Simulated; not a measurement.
# Simulated STM of Ni(110)-(1x2) missing row, part 3 of 4

Aim: Tersoff-Hamann images and vacuum spectra of Ni(110)-(1x2) missing row.

Plane-wave DFT, PBE-D3(BJ), built-in PAW (the session's first sound run).

So far, work function, lower face (eV): step 2 (relaxing the slab) 4.48.

## Step 3: Images and spectra (continued)

Level of this step: plane-wave DFT, PBE-D3(BJ), built-in PAW; Tersoff-Hamann images.

Band density in the ca plane at fractional y = 0.000, with atoms of Ni within 0.2 Å of it.

Values in Å⁻³, 10 rows by 16 columns, each cell a mean:
```
0.0 0.0 0.0 0.0 0.0 0.1 0.7 0.0 0.3 0.1 0.1 0.5 0.0 0.0 0.0 0.0
0.0 0.0 0.0 0.0 0.0 0.0 0.0 0.0 0.0 0.0 0.0 0.0 0.0 0.0 0.0 0.0
0.0 0.0 0.0 0.0 0.0 0.0 0.0 0.0 0.0 0.0 0.0 0.0 0.0 0.0 0.0 0.0
0.0 0.0 0.0 0.0 0.0 0.0 0.1 0.0 0.0 0.0 0.0 0.0 0.0 0.0 0.0 0.0
0.0 0.0 0.0 0.0 0.0 0.1 1.2 0.0 0.4 0.2 0.0 0.0 0.0 0.0 0.0 0.0
0.0 0.0 0.0 0.0 0.0 0.1 0.7 0.0 0.2 0.1 0.0 0.0 0.0 0.0 0.0 0.0
0.0 0.0 0.0 0.0 0.0 0.0 0.0 0.0 0.0 0.0 0.0 0.0 0.0 0.0 0.0 0.0
0.0 0.0 0.0 0.0 0.0 0.0 0.0 0.0 0.0 0.0 0.0 0.0 0.0 0.0 0.0 0.0
0.0 0.0 0.0 0.0 0.0 0.0 0.0 0.0 0.0 0.0 0.0 0.0 0.0 0.0 0.0 0.0
0.0 0.0 0.0 0.0 0.0 0.1 1.2 0.0 0.5 0.1 0.2 0.8 0.0 0.0 0.0 0.0
```
Columns run along c (16.0 Å, from fractional 0.10 to 0.83 of the cell), rows up along a (7.0 Å). Atoms in or near the plane, at fractional coordinates: Ni at (0.39, 0.00), Ni at (0.39, 0.50), Ni at (0.50, 0.00), Ni at (0.50, 0.50), Ni at (0.60, 0.00).

By hand: a state at energy E under a flat barrier decays with κ = 0.512 √(barrier in eV) Å⁻¹. For the window at +0.05 V the mean barrier is 4.69 − (+0.03) = 4.67 eV, so κ = 1.11 Å⁻¹ for states at the zone centre; the fit gives 1.14 Å⁻¹. It is larger, as for states with momentum along the surface, which decay faster.

Over the biases and setpoints the corrugation runs from 0.62 to 1.3 Å.

## Step 4: The same run with other settings

A run with a changed input: it repeats the earlier run that gave the images with kpoints.mp_grid.grid from [10, 24, 1] to [2, 6, 1]; its output block differs too.

Contents of input.yaml:

```yaml
crystal:
  lattice:
    - [7.04, 0.0, 0.0]
    - [0.0, 2.4890158698, 0.0]
    - [0.0, 0.0, 21.9780317396]
  atoms:
    - { symbol: Ni, position: [0.0, 0.0, 0.3867498282], spin: 0.7 }
    - { symbol: Ni, position: [0.5, 0.0, 0.3867498282], spin: 0.7 }
    - { symbol: Ni, position: [0.25, 0.5, 0.4433749141], spin: 0.7 }
    - { symbol: Ni, position: [0.75, 0.5, 0.4433749141], spin: 0.7 }
    - { symbol: Ni, position: [0.0, 0.0, 0.4976569845], spin: 0.7 }
    - { symbol: Ni, position: [0.5, 0.0, 0.4994084304], spin: 0.7 }
    - { symbol: Ni, position: [0.2546579355, 0.5, 0.5551384399], spin: 0.7 }
    - { symbol: Ni, position: [0.7453420645, 0.5, 0.5551384399], spin: 0.7 }
    - { symbol: Ni, position: [0.0, 0.0, 0.6045235244], spin: 0.7 }
magnetization:
  spin_polarized: true
kpoints:
  mp_grid: { grid: [2, 6, 1] }
hamiltonian:
  xc: pbe
  dispersion: d3bj
scf:
  occupations: { method: fermi_dirac, width: 0.05 }
  convergence: { dr2_threshold: 1.0e-09 }
  n_extra_bands: 20
efield:
  axis: 3
  dipole_correction: true
  ramp_position: 0.97
  ramp_width: 0.06
output:
  band_densities: [{ e_range: [-0.4, 0] }, { e_range: [0, 0.4] }]
  write_potential: true
  write_density: true
  volumetric_format: npy
```

Run with:

```sh
> dft run input.yaml --threads 4 --pin off --max-ram 6144MiB --backend cpu --events-out ev --progress --plain --runs-dir out
```

Numbers of over 12 decimals in the logs are rounded to 6 here.

Output:

```text
[...]
Crystal: 9 atoms, lattice volume = 385.114 Å³
Basis set: ecut = 420 eV, 7555 PW (Γ)
Bands: 101, of which v1, the nominal top of the filled ones, is band 81 counted from 1 (80 counted from 0)
Symmetry: 4 space group operations
k-points: 8 of 12
[...]
Starting moments: Σ|m| = 6.3 μB on 9 of 9 sites
[...]
SCF iter   1: F=—  HF=-52546.401793 eV  |F-HF|=—  |Δ(HF+E_count)|=         —  Δρ=2.79e-2 (↑2.23e-2 ↓2.79e-2)  dr2=9.21e0  dr2_m=1.69e0  M=7.649 μB ∫|m|=8.015 μB  β_m=1.00  ethr=3.10e-3  p=0.000 e·Å  D=6.11e-7 V/Å  ΔV_dip=-0.00 eV  dr2_dipole=3.04e-2  V_vac-E_F(+/−)=6.98/6.98 eV  ⟨swp⟩=11.9  Hψ=8718  notcnv=0  defer=45
[...]
SCF iter  21: F=-52555.034626 eV  HF=-52555.034626 eV  |F-HF|=1.46e-9  |Δ(HF+E_count)|=  3.27e-10  Δρ=3.50e-7 (↑9.98e-8 ↓3.50e-7)  dr2=8.17e-10  dr2_m=6.33e-11  M=6.292 μB ∫|m|=7.178 μB  ethr=1.00e-12  p=-0.021 e·Å  D=-1.00e-2 V/Å  ΔV_dip=0.22 eV  dr2_dipole=8.92e-11  V_vac-E_F(+/−)=4.70/4.48 eV  ⟨swp⟩=13.6  Hψ=6564  notcnv=0
SCF 1 converged in 21 iterations: F = -52555.034626 eV  dr2 = 8.17e-10
[...]
SCF converged after 21 iterations
Magnetization: 6.2916 μB (84.1458 up, 77.8542 down)
Absolute magnetization: 7.1849 μB (∫|ρ↑−ρ↓|, with the PAW one-centre terms)
[...]
Per-site moments (μB) at R_I (Å): [(0.779977, 1.005477), (0.800452, 1.021356), (0.678195, 1.013331), (0.678195, 1.013331), (0.774305, 0.968845), (0.676884, 1.013128), (0.730435, 1.005432), (0.730435, 1.005432), (0.760549, 0.968845)]
Free energy (F): -52555.034626 eV
[...]
Internal energy: -52554.888257 eV  (E = F + TS)
E sigma→0 (E₀):  -52554.961441 eV
Entropy (-TS):   -0.146369 eV (-16.263 meV/atom)
Fermi energy:    1.236969 eV
Dipole field:    D = -0.010001 V/Å  (p = -0.021284 e·Å, saw-weighted, corrected)
Work function:   Φ+ = 4.7049 eV   Φ− = 4.4851 eV
[...]
--- Band table (eV; the first three rows and the last of 16) ---
  k-point 0 ↑: bands = [... 77 lower, 0.3957, 0.4166, 0.5163, 0.5926, 0.5931, 0.6137, 0.6267, 0.6359, ... 16 higher]
  k-point 1 ↑: bands = [... 77 lower, 0.3453, 0.3524, 0.4137, 0.4541, 0.5191, 0.6727, 0.7349, 0.8621, ... 16 higher]
  k-point 2 ↑: bands = [... 77 lower, 0.4207, 0.4595, 0.5629, 0.5989, 0.6324, 0.6627, 1.5018, 1.6791, ... 16 higher]
  k-point 7 ↓: bands = [... 77 lower, 1.5461, 1.5865, 1.5948, 1.6654, 2.7654, 2.9178, 2.9561, 3.0065, ... 16 higher]
--- Band densities, each state counted as filled ---
  window                                       electrons  max residual (eV)  cut levels
  e_range: [-0.4, 0]                 0.583333 + 6.833333             3.6e-6           0
  e_range: [0, 0.4]                  0.500000 + 5.583333             5.1e-6           0
```

Run time: 39 s. Hardware: 4 threads of Arm Neoverse V2, shared host; peak memory 1.3 GiB; 2.5 min of CPU time.

```
                                                   quantity  this run  earlier run  difference
                             work function, upper face (eV)     4.705        4.691       0.014
                             work function, lower face (eV)     4.485        4.462       0.023
                              dipole along the normal (e·Å)  -0.02128     -0.02214      8.6e-4
                                          total moment (μB)     6.292        6.446       -0.15
                             decay constant at -0.4 V (Å⁻¹)     1.155        1.176      -0.021
               corrugation at -0.4 V, setpoint from 3 Å (Å)    0.9361        1.287       -0.35
corrugation at -0.4 V, setpoint from 3 Å, polarised tip (Å)    0.8525        1.333       -0.48
                             decay constant at +0.4 V (Å⁻¹)     1.144        1.117       0.027
               corrugation at +0.4 V, setpoint from 3 Å (Å)     1.840        1.281        0.56
```

What moves beyond 0.01 in its unit (for the dipole 0.5 % and 5e-5 e·Å, for corrugations under 0.1 Å a tenth of their size): corrugation at +0.4 V, setpoint from 3 Å (+0.559 Å), corrugation at -0.4 V, setpoint from 3 Å, polarised tip (-0.48 Å), corrugation at -0.4 V, setpoint from 3 Å (-0.351 Å), dipole along the normal (+0.000858 e·Å) and total moment (-0.154 μB), among others.

The change shows in the results, which are not taken further.

## Step 5: A changed input: scf.initial_density.chi_scale = 0.3 and accuracy = "high"

Another changed input: it repeats the earlier run that gave the images with scf.initial_density.chi_scale to 0.3 and accuracy to high; its output block differs too.

input.yaml: that of step 4 with these lines changed.

```diff
@@ -18,3 +18,3 @@
 kpoints:
-  mp_grid: { grid: [2, 6, 1] }
+  mp_grid: { grid: [10, 24, 1] }
 hamiltonian:
@@ -26,2 +26,3 @@
   n_extra_bands: 20
+  initial_density: { chi_scale: 0.3 }
 efield:
@@ -36 +37,2 @@
   volumetric_format: npy
+accuracy: high
```

Output:

```text
[...]
Crystal: 9 atoms, lattice volume = 385.114 Å³
Basis set: ecut = 420 eV, 7555 PW (Γ)
Bands: 101, of which v1, the nominal top of the filled ones, is band 81 counted from 1 (80 counted from 0)
Symmetry: 4 space group operations
k-points: 78 of 240
[...]
Starting moments: Σ|m| = 6.3 μB on 9 of 9 sites
[...]
SCF iter   1: F=—  HF=-52546.405173 eV  |F-HF|=—  |Δ(HF+E_count)|=         —  Δρ=3.01e-2 (↑2.39e-2 ↓3.01e-2)  dr2=9.23e0  dr2_m=2.03e0  M=7.872 μB ∫|m|=8.272 μB  β_m=1.00  ethr=3.10e-3  p=0.002 e·Å  D=7.16e-4 V/Å  ΔV_dip=-0.02 eV  dr2_dipole=3.37e-2  V_vac-E_F(+/−)=6.98/6.99 eV  ⟨swp⟩=10.9  Hψ=83647  notcnv=0  defer=459
[...]
SCF iter  20: F=-52554.989400 eV  HF=-52554.989400 eV  |F-HF|=2.11e-10  |Δ(HF+E_count)|=  5.09e-11  Δρ=7.51e-8 (↑3.57e-8 ↓7.51e-8)  dr2=4.04e-11  dr2_m=4.62e-12  M=6.446 μB ∫|m|=7.321 μB  ethr=1.00e-12  p=-0.022 e·Å  D=-1.04e-2 V/Å  ΔV_dip=0.23 eV  dr2_dipole=1.74e-12  V_vac-E_F(+/−)=4.69/4.46 eV  ⟨swp⟩=12.9  Hψ=61172  notcnv=0
SCF 1 converged in 20 iterations: F = -52554.989400 eV  dr2 = 4.04e-11
[...]
SCF converged after 20 iterations
Magnetization: 6.4460 μB (84.2230 up, 77.7770 down)
Absolute magnetization: 7.3275 μB (∫|ρ↑−ρ↓|, with the PAW one-centre terms)
[...]
Per-site moments (μB) at R_I (Å): [(0.783590, 1.005477), (0.801196, 1.021356), (0.704927, 1.013331), (0.704927, 1.013331), (0.792773, 0.968845), (0.706097, 1.013128), (0.749012, 1.005432), (0.749012, 1.005432), (0.762981, 0.968845)]
Free energy (F): -52554.989400 eV
[...]
Internal energy: -52554.845230 eV  (E = F + TS)
E sigma→0 (E₀):  -52554.917315 eV
Entropy (-TS):   -0.144169 eV (-16.019 meV/atom)
Fermi energy:    1.254508 eV
Dipole field:    D = -0.010397 V/Å  (p = -0.022127 e·Å, saw-weighted, corrected)
Work function:   Φ+ = 4.6908 eV   Φ− = 4.4623 eV
[...]
--- Band table (eV; the first three rows and the last of 156) ---
  k-point 0 ↑: bands = [... 77 lower, 0.4058, 0.4073, 0.5310, 0.6011, 0.6029, 0.6205, 0.6322, 0.6393, ... 16 higher]
  k-point 1 ↑: bands = [... 77 lower, 0.3669, 0.4644, 0.4758, 0.5432, 0.5485, 0.6047, 0.6065, 0.7147, ... 16 higher]
  k-point 2 ↑: bands = [... 77 lower, 0.3435, 0.4112, 0.4743, 0.5166, 0.5423, 0.5931, 0.5935, 0.6336, ... 16 higher]
  k-point 77 ↓: bands = [... 77 lower, 1.5693, 1.6080, 1.6157, 1.6943, 2.7863, 2.9369, 2.9679, 3.0305, ... 16 higher]
--- Band densities, each state counted as filled ---
  window                                       electrons  max residual (eV)  cut levels
  e_range: [-0.4, 0]                 0.737500 + 6.266667             4.0e-6           0
  e_range: [0, 0.4]                  0.558333 + 5.895833             1.2e-5           0
```

It took 7.4 min on 4 threads; peak memory 5.5 GiB.

Numbers from this step:

```yaml
dipole_along_the_normal: -0.02213 e·Å
step_between_the_vacuum_levels: 0.2285 eV
```

Tip height over the top atom over a1 and a2. Constant current at the density 7.439e-05 e/Å^3, sample bias -0.4 V.

Ten even steps from '_' (2.07 Å) to '@' (3.35 Å):
```
@@@@@@@@%%%%##**++--::..________..::--++**##%%%%@@@@@@
@@@@@@@@%%%%##**++--::..________..::--++**##%%%%@@@@@@
@@@@@@@@%%%%##**++--::..________..::--++**##%%%%@@@@@@
@@@@@@@@%%%%##**++--::..________..::--++**##%%%%@@@@@@
@@@@@@@@%%%%##**++--::..________..::--++**##%%%%@@@@@@
@@@@@@@@%%####**++--::..________..::--++**####%%@@@@@@
@@@@@@@@%%####**==--::..________..::--==**####%%@@@@@@
@@@@@@@@%%####**==--::..________..::--==**####%%@@@@@@
@@@@@@@@%%####**==--::..________..::--==**####%%@@@@@@
@@@@@@@@%%####**==--::..________..::--==**####%%@@@@@@
@@@@@@@@%%####**==--::..________..::--==**####%%@@@@@@
@@@@@@@@%%####**==--::..________..::--==**####%%@@@@@@
@@@@@@@@%%####**==--::..________..::--==**####%%@@@@@@
@@@@@@@@%%####**++--::..________..::--++**####%%@@@@@@
@@@@@@@@%%%%##**++--::..________..::--++**##%%%%@@@@@@
@@@@@@@@%%%%##**++--::..________..::--++**##%%%%@@@@@@
@@@@@@@@%%%%##**++--::..________..::--++**##%%%%@@@@@@
@@@@@@@@%%%%##**++--::..________..::--++**##%%%%@@@@@@
@@@@@@@@%%%%##**++--::..________..::--++**##%%%%@@@@@@
@@@@@@@@%%%%##**++--::..________..::--++**##%%%%@@@@@@
```
Columns: a1 from 0 to 0.963; rows upwards: a2 from 0 to 0.95.

Tip height over the top atom over a1 and a2. Constant current at the density 7.838e-05 e/Å^3, sample bias -0.4 V, tip polarisation 0.4 along the up spin.

Values in Å, 12 rows by 16 columns, each cell a mean:
```
3.35 3.31 3.21 3.05 2.83 2.58 2.30 2.09 2.04 2.16 2.42 2.68 2.93 3.13 3.25 3.33
3.34 3.30 3.21 3.05 2.83 2.58 2.30 2.09 2.04 2.16 2.42 2.68 2.92 3.13 3.25 3.33
3.34 3.30 3.21 3.04 2.83 2.58 2.30 2.10 2.04 2.17 2.42 2.68 2.92 3.12 3.25 3.32
3.34 3.30 3.20 3.04 2.82 2.57 2.30 2.10 2.05 2.17 2.41 2.67 2.92 3.12 3.24 3.32
3.33 3.29 3.20 3.03 2.82 2.57 2.30 2.10 2.05 2.17 2.41 2.67 2.91 3.12 3.24 3.32
3.33 3.29 3.20 3.03 2.82 2.57 2.30 2.11 2.06 2.17 2.41 2.67 2.91 3.11 3.24 3.31
3.33 3.29 3.20 3.03 2.82 2.57 2.30 2.11 2.05 2.17 2.41 2.67 2.91 3.11 3.24 3.32
3.34 3.29 3.20 3.04 2.82 2.57 2.30 2.10 2.05 2.17 2.41 2.67 2.91 3.12 3.24 3.32
3.34 3.30 3.21 3.04 2.83 2.58 2.30 2.10 2.05 2.17 2.42 2.68 2.92 3.12 3.25 3.32
3.34 3.30 3.21 3.04 2.83 2.58 2.30 2.09 2.04 2.16 2.42 2.68 2.92 3.12 3.25 3.33
3.35 3.31 3.21 3.05 2.83 2.58 2.30 2.09 2.04 2.16 2.42 2.68 2.93 3.13 3.25 3.33
3.35 3.31 3.21 3.05 2.83 2.58 2.30 2.09 2.03 2.16 2.42 2.68 2.93 3.13 3.26 3.33
```
Columns: a1 from 0 to 0.963; rows upwards: a2 from 0 to 0.95.

(Part 3 of 4 ends here.)

[Logs are printed without paths, hosts, clocks, repeated set-up lines and the standing remarks that a program may print on its own settings, such as how far it seeks lower states.]

[Hosts, paths, dates, database ids (printed as entryN), source tags and the programs' standing remarks are cut or masked in the printed files.]
